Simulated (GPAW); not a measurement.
# SnS (honeycomb monolayer): G0W0 on several meshes in GPAW

Wanted: mesh dependence and cost of G0W0 for SnS (honeycomb monolayer).

Method: LDA and many-body steps on it, plane waves, in GPAW 26.7.0.

## 1. The structure

The cell holds 2 atoms: 1 Sn and 1 S. Cell: a = 3.616 Å, b = 3.616 Å, c = 11.400 Å, α = 90.0°, β = 90.0°, γ = 120.0°. Vacuum lies along c.

Structure file:

```
Sn S
1.0
     3.61556    0.00000    0.00000
    -1.80778    3.13116    0.00000
     0.00000    0.00000   11.40000
Sn S
1 1
Direct
  0.33333 0.66667 0.43529
  0.66667 0.33333 0.56473
```

The structure was relaxed with LDA. The runs that relaxed it are not among those shown.

## 2. Empty states on the mesh, 9×9×1 mesh, 219 bands

This step: GPAW 26.7.0; DFT, LDA, plane waves, PAW.

The sums over transitions need many empty states on a uniform mesh; this step solves for them.

Contents of run.py:

```python
import json
import numpy as np
from gpaw.mpi import world
from gpaw import GPAW

calc = GPAW('gs.gpw').fixed_density(kpts={'size': (9, 9, 1), 'gamma': True},
    parallel={'domain': 1, 'band': 1},
    txt='nscf.txt')
calc.diagonalize_full_hamiltonian(nbands=219)
calc.write('full.gpw', mode='all')
res = {}
kpts = calc.get_ibz_k_points()
res['kpts'] = kpts
res['eigenvalues'] = [calc.get_eigenvalues(kpt=k) for k in range(len(kpts))]
res['n_electrons'] = calc.get_number_of_electrons()

if world.rank == 0:
    with open('result.json', 'w') as f:
        json.dump(res, f, default=lambda x: x.tolist())
```

Launch:

```console
$ mpirun -n 4 gpaw python run.py
```

Numbers of over 12 decimals in the logs are rounded to 6 here.

Output:

```text
Diagonalizing LCAO Hamiltonian
Converting LCAO to pw mode
convergence criteria:
- Maximum integral of absolute [eigenst]ate change: 4e-08 eV^2 / valence electron
maximum number of iterations: 100

SCF iterations
|iter     |     time |      energy | eigst |  dens |
|iter:   1|  |             | +1.41 |       |
|iter:   2|  |             | +0.14 |       |
|iter:   3|  |             | -0.97 |       |
[...]
|iter:  10|  |             | -6.58 |       |
|iter:  11|  |             | -7.31 |       |
|iter:  12|  |             | -7.96c|       |
SCF steps: 12
  __  _  _
 | _ |_)|_||  |
 |__||  | ||/\| - 26.7.0

Input parameters:
  mode=PW(ecut=450.000000),
  convergence={'density': 1e-06, 'bands': -3},
  gpts=array([18, 18, 56]),
  kpts=MonkhorstPack(size=(9, 9, 1), gamma=True),
  maxiter=100,
  nbands=17,
  occupations=Occupations(name='fermi-dirac', width=0.001, fixmagmom=False),
  parallel={'domain': 1, 'band': 1},
  xc=XC(name='LDA')
Matrix size: 2823x2823
# Writing to full.gpw (mode='all')
  [... matrices ...]

timing:  # [seconds]
  Total: 58.623  # ━━━━━━━━━━━━━━━━━━━━━━━━━━━━━━━━━━━━━━━━━━━━━━━━━━━━━━━━━━
```

Wall time 64 s (4 MPI ranks of Arm Neoverse V1, shared host); peak memory 3.1 GiB.

Numbers from this step:

* gap: 2.322 eV
* k of the valence top: 0.3333, -0.1111, 0
* k of the conduction bottom: 0.4444, 0, 0
* least direct gap: 2.606 eV
* k points computed: 12
* lowest point of the top converged band, above the valence top: 75.9298 eV

On this mesh the gap is 2.322 eV.

## 3. 9×9×1

Now the one-shot GW correction: screening in the RPA, then the self-energy of the levels asked for.

This step: G0W0 on LDA, plane waves, PAW.

Contents of run.py:

```python
import json
import numpy as np
from gpaw.mpi import world
from gpaw.response.g0w0 import G0W0

gw = G0W0('full.gpw',
    filename='gw',
    kpts=[0, 4, 5, 9],
    bands=(8, 12),
    ecut=48,
    nbands=97,
    truncation='2D',
    integrate_gamma='sphere',
    q0_correction=True,
    frequencies={'type': 'nonlinear', 'domega0': 0.15, 'omega2': 15.0},
    eta=0.1,
    nblocksmax=True)
gw.calculate()
res = {mode: {k: v for k, v in r.items() if k != 'sigma_eskwn'}
       for mode, r in gw.all_results.items()}

if world.rank == 0:
    with open('result.json', 'w') as f:
        json.dump(res, f, default=lambda x: x.tolist())
```

Launch:

```console
$ mpirun -n 4 gpaw python run.py
```

Output:

```text
Using integrator: PointIntegrator
NonLinearFrequencyDescriptor(from 0.000 to 67.346 eV, 158 points)
Nonperiodic BCs:  [False False  True]
Using integrator: PointIntegrator
NonLinearFrequencyDescriptor(from 0.000 to 67.346 eV, 158 points)
Nonperiodic BCs:  [False False  True]
Applying analytical 2D correction to W:
    Evaluating Gamma point contribution to W on a 13x13x1 grid
  ___  _ _ _
 |   || | | |
 | | || | | |
 |__ ||_____|
 |___|

BZ k-points: Symmetries present (total): 6

  [... matrices ...]
81 k-points: 9 x 9 x 1 Monkhorst-Pack grid
12 k-points in the irreducible part of the Brillouin zone
       k-points in crystal coordinates                weights
   0:     0.00000000    0.00000000    0.00000000          1/81
   1:     0.11111111    0.00000000    0.00000000          6/81
   2:     0.22222222   -0.11111111    0.00000000          6/81
   3:     0.22222222    0.00000000    0.00000000          6/81
   4:     0.33333333   -0.11111111    0.00000000         12/81
   5:     0.33333333    0.00000000    0.00000000          6/81
   6:     0.33333333    0.33333333    0.00000000          2/81
   7:     0.44444444   -0.22222222    0.00000000          6/81
   8:     0.44444444   -0.11111111    0.00000000         12/81
   9:     0.44444444    0.00000000    0.00000000          6/81
          ...
  11:     0.44444444    0.44444444    0.00000000          6/81

Distributing spins, k-points and bands (1 x 4 x 4) over 1 process
Number of blocks: 4

Quasi particle states:
k-points (IBZ indices): [0, 4, 5, 9]
Band range: (8, 12)
  [... matrices ...]
Computational parameters:
Plane wave cut-off: 48 eV
Number of bands: 97
Coulomb cutoff: 2D
Broadening: 0.1 eV

fxc modes: GW
Kernel: RPA
Using full-frequency real axis integration
Summing all q:

Calculating screened Coulomb potential
2D Coulomb truncation
NonLinearFrequencyDescriptor(from 0.000 to 67.346 eV, 158 points)
Removing empty qpoint cache files...

Calculating chi0 body with:
    Ground state adapter containing:
    Number of spins: 1
    Number of kpoints: 81
    Number of irreducible kpoints: 12
    Number of completely occupied states: 10
    Number of partially occupied states: 10
    Occupied states memory: 2.7685546875 M / cpu

    Linear response parametrization:
    q_c: [0.0, 0.0, 0.0]
    Number of frequency points: 158
    Planewave cutoff: 48.0
    Number of bands: 97
    Number of planewaves: 97
    Broadening (eta): 0.1
    comm.size: 4
    kncomm.size: 1
    blockcomm.size: 4

    Memory estimate of potentially large arrays:
        chi0_wGG: 5.671013 M / cpu
Integrating chi0 body.

Symmetries of q_c:
    Direct symmetries (Uq -> q): 6
    Indirect symmetries (TUq -> q): 6
In total 12 allowed symmetries.

  [... matrices ...]
12 groups of equivalent kpoints. 85.185185% reduction.

Integral kind: spectral function
Integrating chi0 head and wings.

Symmetries of q_c:
    Direct symmetries (Uq -> q): 6
    Indirect symmetries (TUq -> q): 6
In total 12 allowed symmetries.

  [... matrices ...]
12 groups of equivalent kpoints. 85.185185% reduction.

Integral kind: spectral function wings

Calculating chi0 body with:
    Ground state adapter containing:
    Number of spins: 1
    Number of kpoints: 81
    Number of irreducible kpoints: 12
    Number of completely occupied states: 10
    Number of partially occupied states: 10
    Occupied states memory: 2.7685546875 M / cpu

[... the further q-points ...]

Results:
f:      Occupation numbers
eps:     KS-eigenvalues [eV]
vxc:     KS vxc [eV]
exx:     Exact exchange [eV]
sigma:   Self-energies [eV]
dsigma:  Self-energy derivatives
Z:       Renormalization factors
qp:      QP-energies [eV]

k-point 0 (0): (0.000, 0.000, 0.000)                GW
band       f     eps     vxc     exx   sigma  dsigma       Z      qp
                                                                   GW
   8   1.000  -2.510 -16.062 -18.299   1.892  -0.359   0.736  -2.764
   9   1.000  -2.510 -16.062 -18.299   1.892  -0.359   0.736  -2.764
  10   0.000   0.856 -12.325  -7.968  -2.789  -0.278   0.782   2.082
  11   0.000   3.552  -3.268  -1.410  -1.585  -0.176   0.850   3.784

k-point 1 (4): (0.333, -0.111, 0.000)                GW
band       f     eps     vxc     exx   sigma  dsigma       Z      qp
                                                                   GW
   8   1.000  -3.738 -14.867 -17.439   2.098  -0.394   0.717  -4.078
   9   1.000  -2.242 -13.563 -15.543   1.413  -0.354   0.739  -2.660
[...]
k-point 2 (5): (0.333, 0.000, 0.000)                GW
band       f     eps     vxc     exx   sigma  dsigma       Z      qp
                                                                   GW
[...]
k-point 3 (9): (0.444, 0.000, 0.000)                GW
band       f     eps     vxc     exx   sigma  dsigma       Z      qp
                                                                   GW
[...]
9   1.000  -2.724 -13.561 -15.403   1.345  -0.373   0.729  -3.086
  10   0.000   0.080 -12.253  -8.500  -2.380  -0.310   0.763   1.128
  11   0.000   2.100 -11.504  -7.012  -2.970  -0.319   0.758   3.253
```

Run time: 96 s. Hardware: 4 MPI ranks; peak memory 1.8 GiB.

Numbers from this step:

```yaml
g0w0_gap_on_the_mesh: 3.789 eV
least_direct_g0w0_gap_on_the_computed_points: 4.130 eV
z_at_the_valence_top: 0.7386
z_at_the_conduction_bottom: 0.7635
starting_gap_on_the_mesh: 2.322 eV
k_of_the_valence_top: 0.3333, -0.1111, 0
k_of_the_conduction_bottom: 0.4444, 0, 0
```

The gap on the mesh goes from 2.32 eV to 3.79 eV, a correction of +1.47 eV.

## 4. Empty states on the mesh, 6×6×1 mesh, 107 bands

This step: DFT, LDA, plane waves, PAW.

Contents of run.py:

```python
import json
import numpy as np
from gpaw.mpi import world
from gpaw import GPAW

calc = GPAW('gs.gpw').fixed_density(kpts={'size': (6, 6, 1), 'gamma': True},
    nbands=124,
    convergence={'bands': 107},
    txt='nscf.txt')
calc.write('full.gpw', mode='all')
res = {}
kpts = calc.get_ibz_k_points()
res['kpts'] = kpts
res['eigenvalues'] = [calc.get_eigenvalues(kpt=k) for k in range(len(kpts))]
res['n_electrons'] = calc.get_number_of_electrons()

if world.rank == 0:
    with open('result.json', 'w') as f:
        json.dump(res, f, default=lambda x: x.tolist())
```

Launch:

```console
$ mpirun -n 4 gpaw python run.py
```

Output:

```text
Diagonalizing LCAO Hamiltonian
Converting LCAO to pw mode
convergence criteria:
- Maximum integral of absolute [eigenst]ate change: 4e-08 eV^2 / valence electron
maximum number of iterations: 100

SCF iterations
|iter     |     time |      energy | eigst |  dens |
|iter:   1|  |             | +4.14 |       |
|iter:   2|  |             | +2.92 |       |
|iter:   3|  |             | +1.82 |       |
[...]
|iter:  13|  |             | -6.61 |       |
|iter:  14|  |             | -7.23 |       |
|iter:  15|  |             | -7.64c|       |
SCF steps: 15
  __  _  _
 | _ |_)|_||  |
 |__||  | ||/\| - 26.7.0

Input parameters:
  mode=PW(ecut=450.000000),
  convergence={'bands': 107},
  gpts=array([18, 18, 56]),
  kpts=MonkhorstPack(size=(6, 6, 1), gamma=True),
  maxiter=100,
  nbands=124,
  occupations=Occupations(name='fermi-dirac', width=0.001, fixmagmom=False),
  parallel={},
  xc=XC(name='LDA')
# Writing to full.gpw (mode='all')
  [... matrices ...]

timing:  # [seconds]
  Total: 0.040  # ━━━━━━━━━━━━━━━━━━━━━━━━━━━━━━━━━━━━━━━━━━━━━━━━━━━━━━━━━━━
```

Wall time 23 s (4 MPI ranks); peak memory 0.78 GiB; 91 s of CPU time.

Numbers from this step:

* gap: 2.318 eV
* k of the valence top: 0.3333, -0.1667, 0
* k of the conduction bottom: 0.5, 0.5, 0
* least direct gap: 2.606 eV
* k points computed: 7
* lowest point of the top converged band, above the valence top: 46.70 eV

On this mesh the gap is 2.318 eV.

## 5. 6×6×1

This step: G0W0 on LDA, plane waves, PAW.

Contents of run.py:

```python
import json
import numpy as np
from gpaw.mpi import world
from gpaw.response.g0w0 import G0W0

gw = G0W0('full.gpw',
    filename='gw',
    kpts=[0, 2, 3, 6],
    bands=(8, 12),
    ecut=48,
    nbands=97,
    truncation='2D',
    integrate_gamma='sphere',
    q0_correction=True,
    frequencies={'type': 'nonlinear', 'domega0': 0.15, 'omega2': 15.0},
    eta=0.1,
    nblocksmax=True)
gw.calculate()
res = {mode: {k: v for k, v in r.items() if k != 'sigma_eskwn'}
       for mode, r in gw.all_results.items()}

if world.rank == 0:
    with open('result.json', 'w') as f:
        json.dump(res, f, default=lambda x: x.tolist())
```

Launch:

```console
$ mpirun -n 4 gpaw python run.py
```

Output:

```text
Using integrator: PointIntegrator
NonLinearFrequencyDescriptor(from 0.000 to 67.346 eV, 158 points)
Nonperiodic BCs:  [False False  True]
Using integrator: PointIntegrator
NonLinearFrequencyDescriptor(from 0.000 to 67.346 eV, 158 points)
Nonperiodic BCs:  [False False  True]
Applying analytical 2D correction to W:
    Evaluating Gamma point contribution to W on a 21x21x1 grid
  ___  _ _ _
 |   || | | |
 | | || | | |
 |__ ||_____|
 |___|

BZ k-points: Symmetries present (total): 6

  [... matrices ...]
36 k-points: 6 x 6 x 1 Monkhorst-Pack grid + [1/12,1/12,0.000000]
7 k-points in the irreducible part of the Brillouin zone
       k-points in crystal coordinates                weights
   0:     0.00000000    0.00000000    0.00000000          1/36
   1:     0.16666667    0.00000000    0.00000000          6/36
   2:     0.33333333   -0.16666667    0.00000000          6/36
   3:     0.33333333    0.00000000    0.00000000          6/36
   4:     0.33333333    0.33333333    0.00000000          2/36
   5:     0.50000000    0.33333333    0.00000000         12/36
   6:     0.50000000    0.50000000    0.00000000          3/36

Distributing spins, k-points and bands (1 x 4 x 4) over 1 process
Number of blocks: 4

Quasi particle states:
k-points (IBZ indices): [0, 2, 3, 6]
Band range: (8, 12)
  [... matrices ...]
Computational parameters:
Plane wave cut-off: 48 eV
Number of bands: 97
Coulomb cutoff: 2D
Broadening: 0.1 eV

fxc modes: GW
Kernel: RPA
Using full-frequency real axis integration
Summing all q:

Calculating screened Coulomb potential
2D Coulomb truncation
NonLinearFrequencyDescriptor(from 0.000 to 67.346 eV, 158 points)
Removing empty qpoint cache files...

Calculating chi0 body with:
    Ground state adapter containing:
    Number of spins: 1
    Number of kpoints: 36
[...]
Indirect symmetries (TUq -> q): 6
In total 12 allowed symmetries.

  [... matrices ...]
7 groups of equivalent kpoints. 80.555556% reduction.

Integral kind: spectral function
Integrating chi0 head and wings.

Symmetries of q_c:
    Direct symmetries (Uq -> q): 6
    Indirect symmetries (TUq -> q): 6
In total 12 allowed symmetries.

  [... matrices ...]
7 groups of equivalent kpoints. 80.555556% reduction.

Integral kind: spectral function wings

Calculating chi0 body with:
    Ground state adapter containing:
    Number of spins: 1
    Number of kpoints: 36
    Number of irreducible kpoints: 7
    Number of completely occupied states: 10
    Number of partially occupied states: 10
[... the further q-points ...]

Results:
f:      Occupation numbers
eps:     KS-eigenvalues [eV]
vxc:     KS vxc [eV]
exx:     Exact exchange [eV]
sigma:   Self-energies [eV]
dsigma:  Self-energy derivatives
Z:       Renormalization factors
qp:      QP-energies [eV]

k-point 0 (0): (0.000, 0.000, 0.000)                GW
band       f     eps     vxc     exx   sigma  dsigma       Z      qp
                                                                   GW
   8   1.000  -2.510 -16.062 -18.336   1.894  -0.366   0.732  -2.788
   9   1.000  -2.510 -16.062 -18.336   1.894  -0.366   0.732  -2.788
  10   0.000   0.856 -12.325  -7.929  -2.808  -0.281   0.781   2.095
[...]
k-point 1 (2): (0.333, -0.167, 0.000)                GW
band       f     eps     vxc     exx   sigma  dsigma       Z      qp
                                                                   GW
[...]
k-point 2 (3): (0.333, 0.000, 0.000)                GW
band       f     eps     vxc     exx   sigma  dsigma       Z      qp
                                                                   GW
[...]
k-point 3 (6): (0.500, 0.500, 0.000)                GW
band       f     eps     vxc     exx   sigma  dsigma       Z      qp
                                                                   GW
[...]
10   0.000   0.085 -12.364  -8.617  -2.358  -0.310   0.763   1.144
  11   0.000   2.045 -11.492  -7.022  -2.921  -0.312   0.762   3.226
```

Run time: 36 s. Hardware: 4 MPI ranks; peak memory 1.2 GiB.

Numbers from this step:

```
G0W0 gap on the mesh                         : 3.817 eV
least direct G0W0 gap on the computed points : 4.170 eV
Z at the valence top                         : 0.7424
Z at the conduction bottom                   : 0.7631
starting gap on the mesh                     : 2.318 eV
k of the valence top                         : 0.3333, -0.1667, 0
k of the conduction bottom                   : 0.5, 0.5, 0
```

Against G0W0 in GPAW (9×9×1 mesh, 97 bands, screening to 48 eV, full frequency, Hilbert transform), the gap moves by +0.028 eV.

## 6. The runs together

Times are wall times on 4 MPI ranks of Arm Neoverse V1, shared host, good to a factor of about two.

| run | mesh | bands | screening cutoff (eV) | DFT gap (eV) | gap on the mesh (eV) | direct (eV) | time |
| --- | --- | --- | --- | --- | --- | --- | --- |
| 9×9×1 | 9×9×1 | 97 | 48 | 2.322 | 3.789 | 4.130 | 96 s |
| 6×6×1 | 6×6×1 | 97 | 48 | 2.318 | 3.817 | 4.170 | 36 s |

## 7. Summary of results

```yaml
9x9x1: 3.789 eV
6x6x1: 3.817 eV
known_limits: not at the basis limit; no spin-orbit coupling
```

In words: 6×6×1: +0.028 eV against 9×9×1. Bands and cutoff are finite, so the gap is not at the basis limit. The miss can reach some tenths of an eV and take either sign; the mesh is an error of its own. These stock PAW sets were not made for GW. The many-body steps are scalar-relativistic: spin-orbit coupling is not in them.

[Paths, hosts, dates, memory and timing lines, banners, echoed tables and standing remarks are left out of the program output.]

[Logs are printed without paths, hosts, clocks, repeated set-up lines and the standing remarks that a program may print on its own settings, such as how far it seeks lower states.]

[Runs of the session that timed out or met a known fault of the program may be left out.]

[Hosts, paths, dates, database ids (printed as entryN), source tags and the programs' standing remarks are cut or masked in the printed files.]
